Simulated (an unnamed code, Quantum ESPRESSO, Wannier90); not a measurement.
# Ballistic channels from Wannier functions: zigzag Pt chain, bond 2.40 Å, width 1.6 Å, part 2 of 5

Aim: a Wannier model and the conductance steps that follow from it, for this wire: zigzag Pt chain, bond 2.40 Å, width 1.6 Å.

Quantum ESPRESSO 7.5 and Wannier90 3.1.0; plane-wave DFT, LDA, GBRV ultrasoft pseudopotentials; cross-check by the unnamed code with PAW datasets.

So far. Step 2 (SCF with pw.x): The run needed 13 iterations to bring the estimated error under 1e-07 Ry; the largest force on any atom, held or free, is 1.19 eV/Å.

## Step 4: Neighbour list from wannier90 -pp

Level of this step: maximally localised Wannier functions and ballistic conductance; plane-wave DFT, LDA, GBRV ultrasoft pseudopotentials (Wannier90).

The .win file sets projections and windows: states in the frozen window are kept exactly, the outer window gives room to disentangle.

Contents of wan.win:

```
num_wann = 18
num_bands = 40
num_iter = 200
num_print_cycles = 20
conv_tol = 1e-8
conv_window = 5
guiding_centres = true
dis_num_iter = 1500
dis_conv_tol = 1e-8
dis_win_min = -13.4018
dis_win_max = 6.5982
dis_froz_max = -0.9018
search_shells = 120
fermi_energy = -2.4018

transport = true
transport_mode = bulk
one_dim_axis = z
dist_cutoff = 17.79
dist_cutoff_mode = one_dim
tran_win_min = -4.0
tran_win_max = 2.0
tran_energy_step = 0.02

bands_plot = true
bands_num_points = 96
begin kpoint_path
G 0.0 0.0 0.0 Z 0.0 0.0 0.5
end kpoint_path

begin projections
Pt:s;p;d
end projections

begin unit_cell_cart
ang
  9.0000000000 0.0000000000 0.0000000000
  0.0000000000 8.0000000000 0.0000000000
  0.0000000000 0.0000000000 3.5777087640
end unit_cell_cart

begin atoms_frac
  Pt -0.0888888889 0.0000000000 0.0000000000
  Pt 0.0888888889 0.0000000000 0.5000000000
end atoms_frac

mp_grid = 1 1 10
begin kpoints
  0.0 0.0 0.0000000000
  0.0 0.0 0.1000000000
  0.0 0.0 0.2000000000
  0.0 0.0 0.3000000000
  0.0 0.0 0.4000000000
  0.0 0.0 0.5000000000
  0.0 0.0 0.6000000000
  0.0 0.0 0.7000000000
  0.0 0.0 0.8000000000
  0.0 0.0 0.9000000000
end kpoints
```

Run with:

```bash
$ OMP_NUM_THREADS=1 wannier90.x -pp wan > wan.pp.log
```

Output:

```text
+---------------------------------------------------+
             |                                                   |
             |                   WANNIER90                       |
             |                                                   |
             +---------------------------------------------------+
             |                                                   |
             |        Welcome to the Maximally-Localized         |
             |        Generalized Wannier Functions code         |
             |                             |
             |                                                   |
             |                                                   |
             |  Wannier90 Developer Group:                       |
             |    Giovanni Pizzi    (EPFL)                       |
             |    Valerio Vitale    (Cambridge)                  |
             |    David Vanderbilt  (Rutgers University)         |
             |    Nicola Marzari    (EPFL)                       |
             |    Ivo Souza         (Universidad del Pais Vasco) |
             |    Arash A. Mostofi  (Imperial College London)    |
             |    Jonathan R. Yates (University of Oxford)       |
             |                                                   |
             |  For the full list of Wannier90 3.x authors,      |
             |  please check the code documentation and the      |
             |  README on the GitHub page of the code            |
             |                                                   |
             |                                                   |
             |  Please cite                                      |
             |                                                   |
             |  [ref] "Wannier90 as a community code:            |
             |        new features and applications",            |
             |        G. Pizzi et al., J. Phys. Cond. Matt. 32,  |
             |        165902 (2020).                             |
             |            |
             |                                                   |
             |  in any publications arising from the use of      |
             |  this code. For the method please cite            |
             |                                                   |
             |  [ref] "Maximally Localized Generalised Wannier   |
             |         Functions for Composite Energy Bands"     |
             |         N. Marzari and D. Vanderbilt              |
             |         Phys. Rev. B 56 12847 (1997)              |
             |                                                   |
             |  [ref] "Maximally Localized Wannier Functions     |
             |         for Entangled Energy Bands"               |
             |         I. Souza, N. Marzari and D. Vanderbilt    |
             |         Phys. Rev. B 65 035109 (2001)             |
             |                                                   |
             |                                                   |
             | Copyright (c) 1996-2020                           |
             |        The Wannier90 Developer Group and          |
             |        individual contributors                    |
             |                                                   |
             |      Release: 3.1.0        5th March    2020      |
             |                                                   |
             | This program is free software; you can            |
             | redistribute it and/or modify it under the terms  |
             | of the GNU General Public License as published by |
             | the Free Software Foundation; either version 2 of |
             | the License, or (at your option) any later version|
             |                                                   |
             | This program is distributed in the hope that it   |
             | will be useful, but WITHOUT ANY WARRANTY; without |
             | even the implied warranty of MERCHANTABILITY or   |
             | FITNESS FOR A PARTICULAR PURPOSE. See the GNU     |
             | General Public License for more details.          |
             |                                                   |
             | You should have received a copy of the GNU General|
             | Public License along with this program; if not,   |
             | write to the Free Software Foundation, Inc.,      |
             | 675 Mass Ave, Cambridge, MA 02139, USA.           |
             |                                                   |
             +---------------------------------------------------+
[date or host left out]
             +---------------------------------------------------+

 ******************************************************************************
 * -> Using CODATA 2006 constant values                                       *
 *    (                      *
 * -> Using Bohr value from CODATA                                            *
 ******************************************************************************

 Running in serial (with parallel executable)

                                    ------
                                    SYSTEM
                                    ------

                              Lattice Vectors (Ang)
                    a_1     9.000000   0.000000   0.000000
                    a_2     0.000000   8.000000   0.000000
                    a_3     0.000000   0.000000   3.577709

                   Unit Cell Volume:     257.59503  (Ang^3)

                        Reciprocal-Space Vectors (Ang^-1)
                    b_1     0.698132   0.000000   0.000000
                    b_2     0.000000   0.785398   0.000000
                    b_3     0.000000   0.000000   1.756204

 *----------------------------------------------------------------------------*
 |   Site       Fractional Coordinate          Cartesian Coordinate (Ang)     |
 +----------------------------------------------------------------------------+
 | Pt   1  -0.08889   0.00000   0.00000   |   -0.80000   0.00000   0.00000    |
 | Pt   2   0.08889   0.00000   0.50000   |    0.80000   0.00000   1.78885    |
 *----------------------------------------------------------------------------*
                                ------------
                                K-POINT GRID
                                ------------

             Grid size =  1 x  1 x 10      Total points =   10

 *---------------------------------- MAIN ------------------------------------*
 |  Number of Wannier Functions               :                18             |
[...]
|  Iterations before starting guiding centres:                 0             |
 |  Iterations between using guiding centres  :                 1             |
 *----------------------------------------------------------------------------*
 *------------------------------- DISENTANGLE --------------------------------*
 |  Using band disentanglement                :                 T             |
 |  Total number of iterations                :              1500             |
 |  Mixing ratio                              :             0.500             |
 |  Convergence tolerence                     :         1.000E-08             |
 |  Convergence window                        :                 3             |
 *----------------------------------------------------------------------------*
 *-------------------------------- PLOTTING ----------------------------------*
 |  Plotting interpolated bandstructure       :                 T             |
 |   Number of K-path sections                :                 1             |
 |   Divisions along first K-path section     :                96             |
 |   Output format                            :           gnuplot             |
 |   Output mode                              :               s-k             |
 *----------------------------------------------------------------------------*
 |   K-space path sections:                                                   |
 |    From: G       0.000  0.000  0.000     To: Z       0.000  0.000  0.500   |
 *----------------------------------------------------------------------------*
 *------------------------------- TRANSPORT ----------------------------------*
 |  Transport mode                            :              bulk             |
 |   Hamiltonian from external files          :                 F             |
 |   System extended in                       :                 z             |
 |   Centre of the unit cell to which WF are translated (fract. coords):      |
 |                                       0.000000,    0.000000,    0.000000   |
 |  Fermi energy (eV)                         :            -2.402             |
 *----------------------------------------------------------------------------*

 *---------------------------------- K-MESH ----------------------------------*
 +----------------------------------------------------------------------------+
 |                    Distance to Nearest-Neighbour Shells                    |
 |                    ------------------------------------                    |
 |          Shell             Distance (Ang^-1)          Multiplicity         |
 |          -----             -----------------          ------------         |
 |             1                   0.175620                      2            |
 |             2                   0.351241                      2            |
 |             3                   0.526861                      2            |
 |             4                   0.698132                      2            |
 |             5                   0.702481                      2            |
 |             6                   0.719882                      4            |
 |             7                   0.781510                      4            |
 |             8                   0.785398                      2            |
 |             9                   0.804794                      4            |
 |            10                   0.860361                      4            |
 |            11                   0.874626                      4            |
 |            12                   0.878102                      2            |
 |            13                   0.945745                      4            |
 |            14                   0.990388                      4            |
 |            15                   1.050827                      4            |
 |            16                   1.053722                      6            |
[...]
|           113                   2.463713                      8            |
 |           114                   2.472584                      8            |
 |           115                   2.482420                      8            |
 |           116                   2.489848                      4            |
 |           117                   2.509651                      8            |
 |           118                   2.513289                     16            |
 |           119                   2.514501                      4            |
 |           120                   2.521986                      4            |
 +----------------------------------------------------------------------------+
 | The b-vectors are chosen automatically                                     |
 | SVD found small singular value, Rejecting this shell and trying the next   |
 | SVD found small singular value, Rejecting this shell and trying the next   |
 | The following shells are used:   1,  4,  8                                 |
 +----------------------------------------------------------------------------+
 |                        Shell   # Nearest-Neighbours                        |
 |                        -----   --------------------                        |
 |                          1               2                                 |
 |                          4               2                                 |
 |                          8               2                                 |
 +----------------------------------------------------------------------------+
 | Completeness relation is fully satisfied [Eq. (B1), PRB 56, 12847 (1997)]  |
 +----------------------------------------------------------------------------+
 |                  b_k Vectors (Ang^-1) and Weights (Ang^2)                  |
 |                  ----------------------------------------                  |
 |            No.         b_k(x)      b_k(y)      b_k(z)        w_b           |
 |            ---        --------------------------------     --------        |
 |             1         0.000000    0.000000    0.175620    16.211389        |
 |             2         0.000000    0.000000   -0.175620    16.211389        |
 |             3         0.698132    0.000000    0.000000     1.025877        |
 |             4        -0.698132    0.000000    0.000000     1.025877        |
 |             5         0.000000    0.785398    0.000000     0.810569        |
 |             6         0.000000   -0.785398    0.000000     0.810569        |
 +----------------------------------------------------------------------------+
 |                           b_k Directions (Ang^-1)                          |
 |                           -----------------------                          |
 |            No.           x           y           z                         |
 |            ---        --------------------------------                     |
 |             1         0.000000    0.000000    0.175620                     |
 |             2         0.698132    0.000000    0.000000                     |
 |             3         0.000000    0.785398    0.000000                     |
 +----------------------------------------------------------------------------+

 *============================================================================*

 Starting a new Wannier90 calculation ...

 Exiting... wan.nnkp written.
```

## Step 5: Overlaps and projections

pw2wannier90.x computes the overlaps between neighbouring k-points and the projections.

Contents of wan.p2w.in:

```
&inputpp
  prefix = 'nscf'
  outdir = './out'
  seedname = 'wan'
  write_mmn = .true.
  write_amn = .true.
  write_unk = .false.
/
```

Run with:

```bash
$ OMP_NUM_THREADS=1 mpirun -n 2 pw2wannier90.x -in wan.p2w.in > wan.p2w.out
```

Output:

```text
[banner, memory and clock lines left out]
Program PW2WANNIER v.7.5 starts

          URL

     Reading nscf_save data

     ./out/nscf.save/

     IMPORTANT: XC functional enforced from input :
     Exchange-correlation= PZ
                           (   1   1   0   0   0   0   0)
     Any further DFT definition will be discarded
     Please, verify this is what you really want

     negative rho (up, down):  3.472E-01 0.000E+00
     Reading collected, re-writing distributed wavefunctions

      Spin CASE ( default = unpolarized )

  Wannier mode is: standalone

  -----------------
  *** Reading nnkp
  -----------------

  Checking info from wannier.nnkp file

  - Real lattice is ok
  - Reciprocal lattice is ok
  - K-points are ok
  - Number of wannier functions is ok ( 18)
  - All guiding functions are given

  Projections:
   -0.088890    0.000000    0.000000  0  1  1    1.000000
   -0.088890    0.000000    0.000000  1  1  1    1.000000
   -0.088890    0.000000    0.000000  1  2  1    1.000000
   -0.088890    0.000000    0.000000  1  3  1    1.000000
   -0.088890    0.000000    0.000000  2  1  1    1.000000
   -0.088890    0.000000    0.000000  2  2  1    1.000000
   -0.088890    0.000000    0.000000  2  3  1    1.000000
   -0.088890    0.000000    0.000000  2  4  1    1.000000
   -0.088890    0.000000    0.000000  2  5  1    1.000000
    0.088890    0.000000    0.198762  0  1  1    1.000000
    0.088890    0.000000    0.198762  1  1  1    1.000000
    0.088890    0.000000    0.198762  1  2  1    1.000000
    0.088890    0.000000    0.198762  1  3  1    1.000000
    0.088890    0.000000    0.198762  2  1  1    1.000000
    0.088890    0.000000    0.198762  2  2  1    1.000000
    0.088890    0.000000    0.198762  2  3  1    1.000000
    0.088890    0.000000    0.198762  2  4  1    1.000000
    0.088890    0.000000    0.198762  2  5  1    1.000000

  Reading data about k-point neighbours

  All neighbours are found

  Opening pp-files

  *** Compute  A projections

  Number of local k points =       10
       1       2       3       4       5       6       7       8       9      10
  AMN calculated

  ---------------
  *** Compute  M
  ---------------

  Number of local k points =       10
       1       2       3       4       5       6       7       8       9      10
  MMN calculated

  *** Orbital terms are not computed

  *** SHC terms are not computed

  ----------------
  *** Write bands
  ----------------

  *** Plot info is not printed

  *** Parity info is not printed

  ------------
  *** Stop pp
  ------------

     Internal routines:
```

(Part 2 of 5 ends here.)

[Logs are printed without paths, hosts, clocks, repeated set-up lines and the standing remarks that a program may print on its own settings, such as how far it seeks lower states.]

[Hosts, paths, dates, database ids (printed as entryN), source tags and the programs' standing remarks are cut or masked in the printed files.]

[Maps of the electrostatic potential energy from the unnamed code leave out the sawtooth potential of an applied field or a dipole correction, so their vacuum need not be flat; planar profiles and work functions include it.]
